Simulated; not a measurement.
# Band gap of SnSe2/SnSe2/SnSe2 (1T multilayer) from density functionals to GW, part 2 of 2

Aim: the gap of SnSe2/SnSe2/SnSe2 (1T multilayer) at several levels of theory on one structure, with the time that each takes.

Density functionals, hybrids and G0W0, plane waves, PAW. Known limits of the many-body steps: finite bands, screening cutoff and k mesh; no spin-orbit coupling in G0W0; screening cutoff under 40 eV in some runs.

So far. Step 4 (HSE06 on the 6×6×1 mesh): Over mesh and listed points the gap is 1.272 eV, from k = (0.100, 0.100, 0.000) to k = (0.500, 0.000, 0.000). The least direct gap found is 1.562 eV, at k = (0.450, 0.000, 0.000). On the 6×6×1 mesh alone the same run gives 1.297 eV, so that mesh misses an edge of HSE06: 1.297 − 1.272 = +0.025 eV. HSE06 against PBE: 1.272 − 0.645 = +0.627 eV, with the same mesh, files and cutoff, and both edges at the same k points.

In doubt: masses and optical values from hybrid runs of this build are listed as unsure (step 6), which bears on the screening that GW takes from such a start.

## 6. G0W0@HSE06, 6×6×1 mesh, 422 empty bands, screening to 42 eV, PAW set soft_1 files

This step: G0W0 on HSE06, plane waves, PAW; PAW set soft_1.

The input, input.yaml:

```yaml
crystal:
  lattice:
    - [3.839242857, 0.0, 0.0]
    - [-1.9196214285, 3.3248818455, 0.0]
    - [0.0, 0.0, 53.5]
  atoms:
    - { symbol: Sn, position: [0.0, 0.0, 0.3879636365] }
    - { symbol: Se, position: [0.3333333333, 0.6666666667, 0.4177533485] }
    - { symbol: Se, position: [0.6666666667, 0.3333333333, 0.3581780851] }
    - { symbol: Sn, position: [0.0, 0.0, 0.5] }
    - { symbol: Se, position: [0.3333333333, 0.6666666667, 0.5297559054] }
    - { symbol: Se, position: [0.6666666667, 0.3333333333, 0.4702440946] }
    - { symbol: Sn, position: [0.0, 0.0, 0.6120363635] }
    - { symbol: Se, position: [0.3333333333, 0.6666666667, 0.6418219149] }
    - { symbol: Se, position: [0.6666666667, 0.3333333333, 0.5822466515] }
  periodic: [true, true, false]
kpoints:
  mp_grid: { grid: [6, 6, 1] }
hamiltonian:
  xc: hse06
  pseudopotentials: { kind: paw, paw: { folder: soft_1 } }
scf:
  occupations: { method: fixed }
gw:
  n_empty_bands: 422
  ecut_chi: 42
  qp_bands: [v3, c3]
  qp_kpoints: band_edges
  screening: { model: contour_deformation }
```

Launch:

```
> dft run input.yaml --threads 3 --pin off --max-ram 92160MiB --backend cuda --events-out ev --progress --plain --runs-dir out --devices 1 --max-vram 13GiB
```

Numbers of over 12 decimals in the logs are rounded to 6 here.

What it wrote:

```text
GPUs: using 1 of 1 available (devices: 1).
[...]
GPU FFT provider: cuFFT
GPU libraries: cuBLAS 13.8.2, cuFFT 12.4.0, cuSOLVER 12.3.4
Crystal: 9 atoms, lattice volume = 682.929 Å³
Basis set: ecut = 420 eV, 13307 PW (Γ)
Bands: 83, of which v1, the nominal top of the filled ones, is band 69 counted from 1 (68 counted from 0)
Symmetry: 12 space group operations
[...]
k-points: 7 of 36
[...]
1    67     -6.5823   -17.4380     1.8117   -15.8680  0.7603    -6.3418    -6.3407  root
     1    68     -6.5644   -17.3262     1.8914   -15.7117  0.7646    -6.2890    -6.2876  root
[...]
6    69     -6.9297   -17.1943     1.9628   -15.4707  0.7575    -6.6916    -6.6904  root
     6    70     -4.6288   -10.4213    -2.6467   -13.6257  0.7835    -4.0661    -4.0712  root
     6    71     -4.0571   -10.7715    -2.8134   -14.2157  0.7724    -3.4171    -3.4262  root
     6    72     -3.4821   -11.3544    -3.0547   -15.0722  0.7608    -2.8043    -2.8190  root
[key lines of the parts left out:]
Free energy (F): -50911.637056 eV
Fermi energy:    -6.458565 eV
```

Elapsed: 11 min, on 1 × NVIDIA H100 80GB HBM3 (shared by 6 runs) with 3 threads of AMD EPYC 7R13 (Zen 3), shared host; peak memory 4 GiB; 13 min of CPU time.

This step gave:

```
bands summed                                    : 491
plane waves in the screening matrix             : 393
G0W0 gap over the corrected points              : 1.590 eV
k of the valence top                            : 0, 0.1667, 0
k of the conduction bottom                      : 0, -0.5, 0
starting gap on the mesh                        : 1.297 eV
Z at the valence top                            : 0.7650
Z at the conduction bottom                      : 0.7863
least direct G0W0 gap over the corrected points : 1.887 eV
```

Over all 7 irreducible mesh points the G0W0 gap is 1.590 eV, from k = (0.000, 0.167, 0.000) to k = (0.000, -0.500, 0.000). The HSE06 gap of this run on the mesh is 1.297 eV. The two states that bound the G0W0 gap lie that far apart at the start, so the correction of the gap is 1.590 − 1.297 = +0.293 eV. G0W0@HSE06 against G0W0@PBE with 977 bands: 1.590 − 1.232 = +0.358 eV. The runs also differ in empty bands (908 and 422) and screening cutoff (eV) (70.0 and 42), so how much of this comes from the start alone is not known.

## 7. Gap and time by level

Each gap is the least one over the points named; times are wall times on shared hosts, not benchmarks. A G0W0 time includes the run's own self-consistent start. Runs with listed points see these and the mesh alone, so an edge that moves elsewhere is missed. Rows marked * are further runs, not shown as steps, whose inputs differ from the G0W0 step on the same start in the columns given; solver thresholds can differ too. Symmetry makes (0.500, 0.000, 0.000) and (0.000, -0.500, 0.000) one point.

```csv
level,mesh,"files, cutoff","bands summed, screening",points,gap (eV),valence top,conduction bottom,least direct gap (eV),time
PBE,6×6×1,"soft_1 PAW, 420 eV",-,mesh and path,0.645,"(0.100, 0.100, 0.000)","(0.500, 0.000, 0.000)",0.927,10 s
PBE+SOC,6×6×1,"soft_1 PAW, 420 eV",-,mesh and listed points,0.626,"(0.000, 0.167, 0.000)","(0.500, 0.000, 0.000)",0.935,22 s
HSE06,6×6×1,"soft_1 PAW, 420 eV",-,mesh and listed points,1.272,"(0.100, 0.100, 0.000)","(0.500, 0.000, 0.000)",1.562,1.9 min
G0W0@PBE*,6×6×1,"soft_1 PAW, 420 eV","432, 38 eV",all 7 irreducible mesh points,1.213,"(0.000, 0.167, 0.000)","(0.000, -0.500, 0.000)",1.500,97 s
G0W0@PBE,6×6×1,"soft_1 PAW, 420 eV","977, 70 eV",all 7 irreducible mesh points,1.232,"(0.000, 0.167, 0.000)","(0.000, -0.500, 0.000)",1.502,63 s
G0W0@HSE06,6×6×1,"soft_1 PAW, 420 eV","491, 42 eV",all 7 irreducible mesh points,1.590,"(0.000, 0.167, 0.000)","(0.000, -0.500, 0.000)",1.887,11 min
```

## 8. Outcome

| Item | Value |
| --- | --- |
| PBE, over mesh and path | 0.645 eV |
| PBE+SOC, over mesh and listed points | 0.626 eV |
| HSE06, over mesh and listed points | 1.272 eV |
| G0W0@PBE (977 bands, 6×6×1), over all 7 irreducible mesh points | 1.232 eV |
| G0W0@HSE06, over all 7 irreducible mesh points | 1.590 eV |
| known limits | finite bands, screening cutoff and k mesh; no spin-orbit coupling in G0W0; screening cutoff under 40 eV in some runs |

The rows run from 0.626 eV (PBE+SOC) to 1.590 eV (G0W0@HSE06). They differ in bands and screening cutoff of G0W0 and the points over which the gap was sought as well as in level, so only pairs that share these are like for like. HSE06 against PBE: 1.272 − 0.645 = +0.627 eV, with the same mesh, files and cutoff, and both edges at the same k points. G0W0@PBE (977 bands, 6×6×1) moves the gap of its own start on the mesh by 1.232 − 0.685 = +0.547 eV, between the same two levels. Over mesh and path, PBE puts the valence top at k = (0.100, 0.100, 0.000), where no G0W0 correction was computed. The G0W0 gap over the whole zone is therefore not known from this run; at its settings it can only be equal to or under the 1.232 eV found, and no correction is carried over from another point. For the start itself the gap is 0.645 eV over mesh and path and 0.685 eV on the mesh of the G0W0 run. G0W0@HSE06 moves the gap of its own start on the mesh by 1.590 − 1.297 = +0.293 eV, between the same two levels. Over mesh and listed points, HSE06 puts the valence top at k = (0.100, 0.100, 0.000), where no G0W0 correction was computed. The G0W0 gap over the whole zone is therefore not known from this run; at its settings it can only be equal to or under the 1.590 eV found, and no correction is carried over from another point. For the start itself the gap is 1.272 eV over mesh and listed points and 1.297 eV on the mesh of the G0W0 run. What spin-orbit coupling does to the G0W0 levels was not computed, so no sum with the G0W0 gap is formed. For G0W0@PBE: from 432 bands and 38 eV to 977 bands and 70 eV the gap moves by 1.232 − 1.213 = +0.019 eV; bands and screening cutoff rise together, so their parts are not told apart. Two runs can't test a law of convergence, so the limit is not known. The other G0W0 rows are shown at one basis each (491 bands), so their distance from the limit is not known here. The G0W0 runs are scalar-relativistic. No pair of G0W0 runs that differ in the mesh alone is shown (6×6×1 is a supercell whose nearest images lie 23 Å apart), so the error from the mesh is not known here. G0W0 is shown with one set of atomic data (soft_1 PAW), so the error from the files is not known here. A screening cutoff under 40 eV is crude: G0W0@PBE with 432 bands at 38 eV.

[Paths, hosts, dates, memory and timing lines, banners, echoed tables and standing remarks are left out of the program output.]

[Logs are printed without paths, hosts, clocks, repeated set-up lines and the standing remarks that a program may print on its own settings, such as how far it seeks lower states.]

[Runs of the session that timed out or met a known fault of the program may be left out.]

[Cells called generated may have been cut or substituted from an entry of the Crystallography Open Database or the Materials Project.]

[Hosts, paths, dates, database ids (printed as entryN), source tags and the programs' standing remarks are cut or masked in the printed files.]
